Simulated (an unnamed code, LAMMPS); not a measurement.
# A frame of aqueous N(CH3)4+ and TFSI-, 0.9 mol of salt per kg of water from 300 K (212 atoms): where an added charge goes, part 3 of 4

Does an extra electron or hole in a frame of aqueous N(CH3)4+ and TFSI-, 0.9 mol of salt per kg of water from 300 K (212 atoms) stay spread out, or do the atoms trap it?

unnamed code; Kohn-Sham DFT, LDA, PAW (set soft_2), plane waves.

The cell: 6 C, 2 N, 132 H, 2 S, 64 O and 6 F. The network of contacts between molecules at the start is that of the classical potential that made the cell. The Brillouin zone is sampled at Γ only, in a cell whose shortest periodic width is 13 Å. The liquid is relaxed first.

So far. Step 2 (Single point at the start): The r.m.s. force at the start is 0.58 eV/Å. Step 3 (Relaxation): The relaxation converged after 61 steps, 17.2 eV below its start, with a largest force component of 0.042 eV/Å.

### 5. An extra electron, atoms held

The electron count changes by one with the atoms held: a vertical process, on a uniform background, with spin and a narrow Fermi–Dirac smearing. Its energy against the neutral cell hangs on the program's zero of potential.

The input, input.yaml:

```yaml
crystal:
  lattice:
    - [12.97113, 0.0, 0.0]
    - [0.0, 12.97113, 0.0]
    - [0.0, 0.0, 12.97113]
  atoms:
    [... the 212 atom lines of step 4 ...]
total_charge: -1
kpoints:
  mp_grid: { grid: [1, 1, 1] }
hamiltonian:
  xc: lda
scf:
  occupations: { method: fermi_dirac, width: 0.01 }
  lower_state_search: "off"
output:
  forces: true
  stress: true
  populations: true
  dos:
    method: { smearing: { sigma: 0.15 } }
    de: 0.1
    projected: { site_lists: { C: [C], F: [F], H: [H], "N": ["N"], O: [O] } }
  eigenvalues: true
  write_density: true
  write_potential: true
  volumetric_format: npy
magnetization:
  spin_polarized: true
  initial_magnetization: 1
```

Started as:

```bash
> dft run input.yaml --threads 4 --pin off --max-ram 8192MiB --backend cpu --events-out ev --progress --plain --runs-dir out
```

Numbers of over 12 decimals in the logs are rounded to 6 here.

Log:

```text
[...]
Crystal: 212 atoms, lattice volume = 2182.395 Å³
Basis set: ecut = 420 eV, 42691 PW (Γ)
Bands: 515, of which v1, the nominal top of the filled ones, is band 303 counted from 1 (302 counted from 0)
Symmetry: 1 space group operations
[...]
k-points: 1
[... 18 lines on functional and potentials left out ...]
Starting moments: Σ|m| = 1 μB on 212 of 212 sites
[...]
SCF iter   1: F=—  HF=-46409.538517 eV  |F-HF|=—  |Δ(HF+E_count)|=         —  Δρ=5.46e-2 (↑5.43e-2 ↓5.46e-2)  dr2=2.30e2  dr2_m=2.62e-3  M=1.000 μB ∫|m|=1.005 μB  β_m=1.00  ethr=3.10e-3  ⟨swp⟩=6.0  Hψ=4854  notcnv=0  defer=98
[...]
spin=Collinear: Resta preconditioning applied to the charge; magnetization (m = ρ↑ − ρ↓) channel mixes plain (no charge-response kernel on spin).
SCF iter   2: F=—  HF=-46348.872850 eV  |F-HF|=—  |Δ(HF+E_count)|=         —  Δρ=2.57e-2 (↑2.56e-2 ↓2.57e-2)  dr2=4.88e1  dr2_m=3.90e-4  M=0.633 μB ∫|m|=0.655 μB  β_m=0.30  ethr=3.10e-3  ⟨swp⟩=3.0  Hψ=1808  notcnv=0  defer=410
[...]
SCF iter   9: F=—  HF=-46332.210139 eV  |F-HF|=—  |Δ(HF+E_count)|=   7.81e-4  Δρ=6.63e-5 (↑6.63e-5 ↓6.53e-5)  dr2=2.24e-4  dr2_m=3.87e-5  M=0.682 μB ∫|m|=0.698 μB  β_m=0.30  ethr=1.31e-7  ⟨swp⟩=2.0  Hψ=1210  notcnv=0  defer=406
[...]
spin-set hold released at iteration 9 (site moments contracting): the magnetisation degrees of freedom join the quasi-Newton model from the next iteration; the mixer history was flushed
SCF iter  10: F=—  HF=-46332.210320 eV  |F-HF|=—  |Δ(HF+E_count)|=   1.81e-4  Δρ=5.15e-5 (↑5.15e-5 ↓4.99e-5)  dr2=1.25e-4  dr2_m=2.68e-5  M=0.700 μB ∫|m|=0.716 μB  β_m=0.65  ethr=3.70e-8  ⟨swp⟩=2.0  Hψ=1062  notcnv=0  defer=406
[...]
SCF iter  17: F=-46332.211318 eV  HF=-46332.211318 eV  |F-HF|=2.49e-9  |Δ(HF+E_count)|=   1.17e-8  Δρ=2.30e-7 (↑2.30e-7 ↓2.30e-7)  dr2=4.10e-9  dr2_m=3.93e-11  M=0.815 μB ∫|m|=0.836 μB  ethr=1.00e-12  ⟨swp⟩=6.0  Hψ=4846  notcnv=0
SCF 1 converged in 17 iterations: F = -46332.211318 eV  dr2 = 4.10e-9
[...]
SCF converged after 17 iterations
Magnetization: 0.8147 μB (302.9073 up, 302.0927 down)
Absolute magnetization: 0.8372 μB (∫|ρ↑−ρ↓|, with the PAW one-centre terms)
[...]
Per-site moments (μB) at R_I (Å): [(0.00053198, 0.452820), (7.975562951663816e-5, 0.608055), (0.000793189, 0.453702), (0.000536078, 0.453970), (0.000723154, 0.454390), [...]
Free energy (F): -46332.211318 eV
[...]
Internal energy: -46332.205145 eV  (E = F + TS)
E sigma→0 (E₀):  -46332.208231 eV
Entropy (-TS):   -0.006173 eV (-0.029 meV/atom)
Fermi energy:    2.247955 eV
[...]
--- Forces (eV/Å), atoms counted from 1 ---
  atom   1  C      0.02037002     0.00841269    -0.00505719
  atom   2  N     -0.00378284    -0.00747314     0.01059549
  atom   3  C      0.00294802    -0.01352316    -0.00709028
  atom   4  C     -0.01010426    -0.00320232    -0.00858546
  atom   5  C      0.01003917    -0.00391140     0.00644835
  atom   6  H     -0.00270710     0.00761735     0.00891854
  atom   7  H     -0.00883809     0.00280598     0.00346789
  atom   8  H     -0.00275559    -0.00613174    -0.00537644
  atom   9  H     -0.00373984    -0.00015901     0.00285432
  atom  10  H      0.00000740     0.00476025     0.02315744
  atom  11  H      0.00129850     0.00930591    -0.00773416
  atom  12  H     -0.00498563     0.00282306    -0.00485080
  atom  13  H      0.00534709     0.00291695    -0.00669100
  atom  14  H     -0.00004350     0.00639177     0.01419333
[...]
atom 211  H      0.00862326    -0.00069065    -0.04632914
  atom 212  H     -0.01469643    -0.02482698    -0.00630177
  max |Σ_I F_I| component: 2.63e-4 eV/Å
--- Stress (GPa, compression-positive) ---
       -1.350813       0.056717      -0.311020
        0.056717      -1.314398      -0.264183
       -0.311020      -0.264183      -1.337300
  P = ⅓ Tr σ = -1.3342 GPa (-13.342 kbar)
--- Band table (eV) ---
[...]
--- Löwdin populations: 212 sites ---
  site symbol       q [e]    m [muB]
     0      C      4.3805     0.0028
     1      N      4.8243    -0.0001
     2      C      4.3873     0.0042
[...]
211      H      0.6271     0.0049
  spilling = 0.011164 (of n_electrons = 605.000000)
```

Wall time 3.3 min (4 threads of Arm Neoverse V1, shared host); peak memory 5.3 GiB; 13 min of CPU time.

An extra electron, atoms held: the energy stands 2.25 eV above that of the reference, with a moment of 0.81 μB.

The levels nearest the highest filled one (over half full), pooled over k-points and spins:

```tsv
level less the highest filled one (eV)	occupation
-4.67	1
-4.60	1
-4.60	1
0	0.907
0.0456	0.093
0.712	0
0.737	0
0.941	0
```

Spin density in the bc plane at fractional x = 0.004, with atoms of S and C and F and H within 0.2 Å of it.

Values in units of 1e-2 e/Å³, 13 rows by 16 columns, each cell a mean:
```
0.0 0.0 0.0 0.0 0.0 0.0 0.0 0.0 0.1 0.5 1.2 0.2 0.2 0.0 0.0 0.0
0.0 0.0 0.0 0.0 0.0 0.0 0.0 0.0 0.0 0.1 0.1 0.1 0.0 0.0 0.0 0.0
0.0 0.0 0.0 0.0 0.0 0.0 0.0 0.0 0.0 0.0 0.0 0.0 0.0 0.0 0.0 0.0
0.0 0.0 0.0 0.0 0.0 0.0 0.0 0.0 0.0 0.0 0.0 0.0 0.0 0.0 0.0 0.0
0.0 0.0 0.0 0.0 0.0 0.0 0.0 0.0 0.0 0.0 0.0 0.0 0.0 0.0 0.0 0.0
0.0 0.0 0.0 0.0 0.0 0.0 0.0 0.0 0.0 0.0 0.0 0.0 0.0 0.0 0.0 0.0
0.0 0.0 0.0 0.0 0.0 0.0 0.0 0.0 0.0 0.0 0.0 0.0 0.0 0.0 0.0 0.0
0.0 0.0 0.0 0.0 0.0 0.0 0.0 0.0 0.0 0.0 0.1 0.1 0.1 0.0 0.0 0.0
0.0 0.0 0.0 0.0 0.0 0.0 0.0 0.0 0.0 0.1 0.1 0.1 0.1 0.0 0.0 0.0
0.0 0.0 0.0 0.0 0.0 0.0 0.0 0.0 0.1 0.1 0.1 0.0 0.0 0.1 0.1 0.1
0.0 0.0 0.0 0.0 0.0 0.0 0.0 0.0 0.0 0.1 0.1 0.1 0.1 0.1 0.1 0.1
0.0 0.0 0.0 0.0 0.0 0.0 0.0 0.0 0.0 0.0 0.0 0.1 0.1 0.1 0.0 0.0
0.0 0.0 0.0 0.0 0.0 0.0 0.0 0.0 0.1 0.1 0.1 0.0 0.0 0.0 0.0 0.0
```
Columns run along b (13.0 Å), rows up along c (13.0 Å). Atoms in or near the plane, at fractional coordinates: S at (0.68, 0.96), C at (0.50, 0.77), F at (0.44, 0.86), H at (0.59, 0.49), H at (0.10, 0.68), H at (0.20, 0.61), H at (0.95, 0.63).

### 6. An extra electron, atoms relaxed

The atoms now respond to the charge; the energy gained comes from screening by the atoms, from trapping if the charge localises, and from any strain left in the reference.

input.yaml, the sections that differ from step 5:

```yaml
output:
  forces: true
relax:
  f_tol: 0.05
  max_steps: 90
# crystal, total_charge, kpoints, hamiltonian, scf, magnetization: as in step 5
```

Log:

```text
[...]
Crystal: 212 atoms, lattice volume = 2182.395 Å³
Basis set: ecut = 420 eV, 42691 PW (Γ)
Bands: 515, of which v1, the nominal top of the filled ones, is band 303 counted from 1 (302 counted from 0)
Symmetry: 1 space group operations
[...]
k-points: 1
[...]
Starting moments: Σ|m| = 1 μB on 212 of 212 sites
[...]
SCF iter   1: F=—  HF=-46409.538518 eV  |F-HF|=—  |Δ(HF+E_count)|=         —  Δρ=5.46e-2 (↑5.43e-2 ↓5.46e-2)  dr2=2.30e2  dr2_m=2.62e-3  M=1.000 μB ∫|m|=1.005 μB  β_m=1.00  ethr=3.10e-3  ⟨swp⟩=6.0  Hψ=4854  notcnv=0  defer=98
[...]
SCF iter   2: F=—  HF=-46348.872850 eV  |F-HF|=—  |Δ(HF+E_count)|=         —  Δρ=2.57e-2 (↑2.56e-2 ↓2.57e-2)  dr2=4.88e1  dr2_m=3.90e-4  M=0.633 μB ∫|m|=0.655 μB  β_m=0.30  ethr=3.10e-3  ⟨swp⟩=3.0  Hψ=1808  notcnv=0  defer=410
[...]
SCF iter   9: F=—  HF=-46332.210634 eV  |F-HF|=—  |Δ(HF+E_count)|=   7.95e-4  Δρ=6.62e-5 (↑6.62e-5 ↓6.49e-5)  dr2=2.21e-4  dr2_m=3.87e-5  M=0.682 μB ∫|m|=0.698 μB  β_m=0.30  ethr=1.32e-7  ⟨swp⟩=2.0  Hψ=1210  notcnv=0  defer=406
[...]
SCF iter  13: F=-46332.211316 eV  HF=-46332.211316 eV  |F-HF|=5.25e-7  |Δ(HF+E_count)|=   1.33e-5  Δρ=5.93e-6 (↑5.60e-6 ↓5.93e-6)  dr2=1.86e-6  dr2_m=1.94e-7  M=0.807 μB ∫|m|=0.828 μB  ethr=3.80e-10  ⟨swp⟩=1.0  Hψ=2699  notcnv=0
SCF 1 converged in 13 iterations: F = -46332.211316 eV  dr2 = 1.86e-6
[...]
relax step   1: F+E_penalty+E_count = -46332.21131581 eV  Δ(F+E_penalty+E_count) = +0.000e0 eV  max|allowed force component| = 2.595e-1 eV/Å  Δτ_max = 0.0000 Å  (13 SCF iters, dr2 threshold 6.25e-5 eV, accepted)
[... from here on, the SCF cycles and remarks between the steps are left out ...]
relax step   2: F+E_penalty+E_count = -46332.22499035 eV  Δ(F+E_penalty+E_count) = -1.367e-2 eV  max|allowed force component| = 1.681e-1 eV/Å  Δτ_max = 0.0250 Å  (7 SCF iters, dr2 threshold 4.21e-6 eV, accepted)
relax step   3: F+E_penalty+E_count = -46332.23238101 eV  Δ(F+E_penalty+E_count) = -7.391e-3 eV  max|allowed force component| = 9.580e-2 eV/Å  Δτ_max = 0.0369 Å  (9 SCF iters, accepted)
relax step   4: F+E_penalty+E_count = -46332.23564385 eV  Δ(F+E_penalty+E_count) = -3.263e-3 eV  max|allowed force component| = 1.034e-1 eV/Å  Δτ_max = 0.0330 Å  (6 SCF iters, dr2 threshold 2.98e-6 eV, accepted)
relax step   5: F+E_penalty+E_count = -46332.23756186 eV  Δ(F+E_penalty+E_count) = -1.918e-3 eV  max|allowed force component| = 8.000e-2 eV/Å  Δτ_max = 0.1203 Å  (7 SCF iters, dr2 threshold 3.47e-6 eV, accepted)
relax step   6: F+E_penalty+E_count = -46332.24076399 eV  Δ(F+E_penalty+E_count) = -3.202e-3 eV  max|allowed force component| = 5.242e-2 eV/Å  Δτ_max = 0.0177 Å  (6 SCF iters, dr2 threshold 3.83e-6 eV, accepted)
relax step   7: F+E_penalty+E_count = -46332.24240968 eV  Δ(F+E_penalty+E_count) = -1.646e-3 eV  max|allowed force component| = 3.460e-2 eV/Å  Δτ_max = 0.0398 Å  (8 SCF iters, accepted)
relax step   8: F+E_penalty+E_count = -46332.24439844 eV  Δ(F+E_penalty+E_count) = -1.989e-3 eV  max|allowed force component| = 5.509e-2 eV/Å  Δτ_max = 0.0925 Å  (9 SCF iters, accepted)
relax step   9: F+E_penalty+E_count = -46332.24543788 eV  Δ(F+E_penalty+E_count) = -1.039e-3 eV  max|allowed force component| = 7.245e-2 eV/Å  Δτ_max = 0.0549 Å  (8 SCF iters, accepted)
relax step  10: F+E_penalty+E_count = -46332.24623774 eV  Δ(F+E_penalty+E_count) = -7.999e-4 eV  max|allowed force component| = 7.320e-2 eV/Å  Δτ_max = 0.0537 Å  (6 SCF iters, dr2 threshold 5.25e-6 eV, accepted)
relax step  11: F+E_penalty+E_count = -46332.24652991 eV  Δ(F+E_penalty+E_count) = -2.922e-4 eV  max|allowed force component| = 4.668e-2 eV/Å  Δτ_max = 0.0288 Å  (6 SCF iters, dr2 threshold 5.36e-6 eV, accepted)
relax step  12: F+E_penalty+E_count = -46332.24653076 eV  Δ(F+E_penalty+E_count) = -8.503e-7 eV  max|allowed force component| = 4.671e-2 eV/Å  Δτ_max = 0.0000 Å  (4 SCF iters, accepted)
SCF converged after 4 iterations
Magnetization: 0.8670 μB (302.9335 up, 302.0665 down)
Absolute magnetization: 0.8930 μB (∫|ρ↑−ρ↓|, with the PAW one-centre terms)
[...]
Per-site moments (μB) at R_I (Å): [(0.000443407, 0.452851), (9.42605946349272e-5, 0.608084), (0.000693875, 0.453977), (0.000461463, 0.454046), (0.000674468, 0.454495), [...]
Free energy (F): -46332.246531 eV
[...]
Internal energy: -46332.241640 eV  (E = F + TS)
E sigma→0 (E₀):  -46332.244085 eV
Entropy (-TS):   -0.004891 eV (-0.023 meV/atom)
Fermi energy:    2.198118 eV
[...]
Σ components = -46332.246531   (vs F -46332.246531, Δ=0.00e0)
--- Forces (eV/Å), atoms counted from 1 ---
  atom   1  C     -0.00074008     0.00037985     0.00416244
  atom   2  N     -0.00002300     0.00056129    -0.00171053
  atom   3  C      0.00066499    -0.00071340     0.00341719
  atom   4  C      0.00130084     0.00071894     0.00288014
[...]
atom 212  H     -0.00149149    -0.00096325     0.00001119
  max |Σ_I F_I| component: 1.60e-4 eV/Å
--- Relaxed structure (12 steps of the walk, 12 accepted, 0 SCFs on fresh bases) ---
  F+E_penalty+E_count = -46332.24653076 eV   max|allowed force component| = 4.671e-2 eV/Å
  atoms:
    - { symbol: C, position: [0.570926, 0.345432, 0.570414] }
    - { symbol: N, position: [0.628822, 0.423993, 0.511921] }
    - { symbol: C, position: [0.612183, 0.526344, 0.558430] }
    - { symbol: C, position: [0.739671, 0.398056, 0.514576] }
[...]
- { symbol: H, position: [0.555641, 0.081893, 0.150969] }
```

Elapsed: 11 min, on 4 threads; peak memory 5.1 GiB; 42 min of CPU time.

The relaxation converged after 12 steps, 0.0352 eV below its start, with a largest force component of 0.047 eV/Å.

An extra electron, atoms relaxed: the energy stands 2.21 eV above that of the reference, with a moment of 0.87 μB.

### 7. An extra electron, levels at the relaxed geometry

A single point at the new geometry gives levels and spin density.

The input, input.yaml:

```yaml
crystal:
  lattice:
    - [12.97113, 0.0, 0.0]
    - [0.0, 12.97113, 0.0]
    - [0.0, 0.0, 12.97113]
  atoms:
    - { symbol: C, position: [0.57093, 0.34543, 0.57041] }
    - { symbol: "N", position: [0.62882, 0.42399, 0.51192] }
    - { symbol: C, position: [0.61218, 0.52634, 0.55843] }
    - { symbol: C, position: [0.73967, 0.39806, 0.51458] }
    - { symbol: C, position: [0.59179, 0.42491, 0.40421] }
    - { symbol: H, position: [0.59905, 0.34351, 0.65032] }
    [... 200 atom lines left out ...]
    - { symbol: O, position: [0.3149, 0.89576, 0.13047] }
    - { symbol: H, position: [0.27239, 0.91935, 0.19413] }
    - { symbol: H, position: [0.2673, 0.9084, 0.07326] }
    - { symbol: O, position: [0.60816, 0.1261, 0.18736] }
    - { symbol: H, position: [0.57536, 0.15023, 0.25629] }
    - { symbol: H, position: [0.55564, 0.08189, 0.15097] }
total_charge: -1
kpoints:
  mp_grid: { grid: [1, 1, 1] }
hamiltonian:
  xc: lda
scf:
  occupations: { method: fermi_dirac, width: 0.01 }
  lower_state_search: "off"
output:
  forces: true
  stress: true
  populations: true
  dos:
    method: { smearing: { sigma: 0.15 } }
    de: 0.1
    projected: { site_lists: { C: [C], F: [F], H: [H], "N": ["N"], O: [O] } }
  eigenvalues: true
  write_density: true
  write_potential: true
  volumetric_format: npy
magnetization:
  spin_polarized: true
  initial_magnetization: 1
```

Log:

```text
[...]
Crystal: 212 atoms, lattice volume = 2182.395 Å³
Basis set: ecut = 420 eV, 42691 PW (Γ)
Bands: 515, of which v1, the nominal top of the filled ones, is band 303 counted from 1 (302 counted from 0)
Symmetry: 1 space group operations
[...]
k-points: 1
[... 18 lines on functional and potentials left out ...]
Starting moments: Σ|m| = 1 μB on 212 of 212 sites
[...]
SCF iter   1: F=—  HF=-46409.365746 eV  |F-HF|=—  |Δ(HF+E_count)|=         —  Δρ=5.45e-2 (↑5.42e-2 ↓5.45e-2)  dr2=2.30e2  dr2_m=2.61e-3  M=1.000 μB ∫|m|=1.004 μB  β_m=1.00  ethr=3.10e-3  ⟨swp⟩=5.0  Hψ=4316  notcnv=0  defer=284
[...]
SCF iter   2: F=—  HF=-46348.855814 eV  |F-HF|=—  |Δ(HF+E_count)|=         —  Δρ=2.57e-2 (↑2.56e-2 ↓2.57e-2)  dr2=4.88e1  dr2_m=3.83e-4  M=0.631 μB ∫|m|=0.649 μB  β_m=0.30  ethr=3.10e-3  ⟨swp⟩=3.0  Hψ=1808  notcnv=0  defer=410
[...]
SCF iter   9: F=—  HF=-46332.245027 eV  |F-HF|=—  |Δ(HF+E_count)|=   9.38e-4  Δρ=9.25e-5 (↑8.88e-5 ↓9.25e-5)  dr2=2.86e-4  dr2_m=1.09e-4  M=0.727 μB ∫|m|=0.744 μB  β_m=0.30  ethr=1.62e-7  ⟨swp⟩=2.0  Hψ=1210  notcnv=0  defer=406
[...]
SCF iter  11: F=—  HF=-46332.245927 eV  |F-HF|=—  |Δ(HF+E_count)|=   6.50e-4  Δρ=3.16e-5 (↑2.95e-5 ↓3.16e-5)  dr2=2.61e-5  dr2_m=1.29e-5  M=0.828 μB ∫|m|=0.849 μB  β_m=0.67  ethr=2.56e-8  ⟨swp⟩=3.0  Hψ=1232  notcnv=0  defer=406
[...]
SCF iter  15: F=-46332.246519 eV  HF=-46332.246519 eV  |F-HF|=5.79e-9  |Δ(HF+E_count)|=   1.57e-7  Δρ=7.72e-7 (↑6.27e-7 ↓7.72e-7)  dr2=3.35e-8  dr2_m=4.01e-9  M=0.866 μB ∫|m|=0.892 μB  β_m=0.69  ethr=1.65e-11  ⟨swp⟩=22.5  Hψ=10810  notcnv=0
SCF iter  16: F=-46332.246519 eV  HF=-46332.246519 eV  |F-HF|=2.10e-9  |Δ(HF+E_count)|=   2.41e-8  Δρ=2.35e-7 (↑2.35e-7 ↓2.30e-7)  dr2=4.27e-9  dr2_m=3.47e-10  M=0.867 μB ∫|m|=0.892 μB  ethr=5.54e-12  ⟨swp⟩=7.0  Hψ=5026  notcnv=0
SCF 1 converged in 16 iterations: F = -46332.246519 eV  dr2 = 4.27e-9
[...]
SCF converged after 16 iterations
Magnetization: 0.8668 μB (302.9334 up, 302.0666 down)
Absolute magnetization: 0.8927 μB (∫|ρ↑−ρ↓|, with the PAW one-centre terms)
[...]
Per-site moments (μB) at R_I (Å): [(0.000443416, 0.452826), (9.423355778555173e-5, 0.608077), (0.000693862, 0.453972), (0.0004615, 0.454024), (0.000674156, 0.454446), [...]
Free energy (F): -46332.246519 eV
[...]
Internal energy: -46332.241622 eV  (E = F + TS)
E sigma→0 (E₀):  -46332.244070 eV
Entropy (-TS):   -0.004896 eV (-0.023 meV/atom)
Fermi energy:    2.198175 eV
[...]
Σ components = -46332.246519   (vs F -46332.246519, Δ=0.00e0)
--- Forces (eV/Å), atoms counted from 1 ---
  atom   1  C     -0.00282654     0.00147568     0.00621652
  atom   2  N      0.00179374     0.00200363    -0.00232166
  atom   3  C      0.00371590     0.00115183     0.00215578
  atom   4  C      0.00110824    -0.00371536     0.00140637
[...]
atom 212  H     -0.00010769    -0.00001857     0.00028251
  max |Σ_I F_I| component: 1.98e-4 eV/Å
--- Stress (GPa, compression-positive) ---
       -1.485498       0.070559      -0.318398
        0.070559      -1.426382      -0.244806
       -0.318398      -0.244806      -1.502050
  P = ⅓ Tr σ = -1.4713 GPa (-14.713 kbar)
--- Band table (eV) ---
[...]
--- Löwdin populations: 212 sites ---
  site symbol       q [e]    m [muB]
     0      C      4.3803     0.0023
     1      N      4.8244    -0.0000
     2      C      4.3863     0.0036
[...]
211      H      0.6268     0.0050
  spilling = 0.011155 (of n_electrons = 605.000000)
```

Elapsed: 2.5 min, on 4 threads; peak memory 5.3 GiB; 10 min of CPU time.

An extra electron, levels at the relaxed geometry: the energy stands 2.21 eV above that of the reference, with a moment of 0.87 μB.

The levels nearest the highest filled one (over half full), pooled over k-points and spins:

```tsv
level less the highest filled one (eV)	occupation
-4.57	1
-4.51	1
-4.50	1
0	0.933
0.0528	0.067
0.693	0
0.748	0
0.988	0
```

Spin density in the bc plane at fractional x = 0.004, with atoms of S and C and F and H within 0.2 Å of it.

Values in units of 1e-2 e/Å³, 13 rows by 16 columns, each cell a mean:
```
0.0 0.0 0.0 0.0 0.0 0.0 0.0 0.1 0.2 1.0 2.4 0.4 0.2 0.0 0.0 0.0
0.0 0.0 0.0 0.0 0.0 0.0 0.0 0.1 0.0 0.2 0.2 0.2 0.1 0.0 0.0 0.0
0.0 0.0 0.0 0.0 0.0 0.0 0.0 0.0 0.0 0.0 0.0 0.1 0.1 0.0 0.0 0.0
0.0 0.0 0.0 0.0 0.0 0.0 0.0 0.0 0.0 0.0 0.0 0.1 0.1 0.0 0.0 0.0
0.0 0.0 0.0 0.0 0.0 0.0 0.0 0.0 0.0 0.0 0.0 0.0 0.0 0.0 0.0 0.0
0.0 0.0 0.0 0.0 0.0 0.0 0.0 0.0 0.0 0.0 0.0 0.0 0.0 0.0 0.0 0.0
0.0 0.0 0.0 0.0 0.0 0.0 0.0 0.0 0.0 0.0 0.0 0.0 0.0 0.0 0.0 0.0
0.0 0.0 0.0 0.0 0.0 0.0 0.0 0.0 0.0 0.0 0.1 0.1 0.1 0.0 0.0 0.0
0.0 0.0 0.0 0.0 0.0 0.0 0.0 0.0 0.0 0.0 0.1 0.1 0.1 0.1 0.0 0.1
0.0 0.0 0.0 0.0 0.0 0.0 0.0 0.0 0.1 0.1 0.1 0.0 0.0 0.1 0.1 0.1
0.0 0.0 0.0 0.0 0.0 0.0 0.0 0.0 0.0 0.1 0.1 0.2 0.1 0.1 0.1 0.1
0.0 0.0 0.0 0.0 0.0 0.0 0.0 0.0 0.0 0.0 0.0 0.2 0.2 0.1 0.1 0.0
0.0 0.0 0.0 0.0 0.0 0.0 0.0 0.1 0.1 0.1 0.1 0.0 0.1 0.1 0.0 0.0
```
Columns run along b (13.0 Å), rows up along c (13.0 Å). Atoms in or near the plane, at fractional coordinates: S at (0.68, 0.95), C at (0.49, 0.77), F at (0.44, 0.85), H at (0.59, 0.49), H at (0.10, 0.68), H at (0.20, 0.61), H at (0.95, 0.63).

(Part 3 of 4 ends here.)

[Logs are printed without paths, hosts, clocks, repeated set-up lines and the standing remarks that a program may print on its own settings, such as how far it seeks lower states.]

[Hosts, paths, dates, database ids (printed as entryN), source tags and the programs' standing remarks are cut or masked in the printed files.]
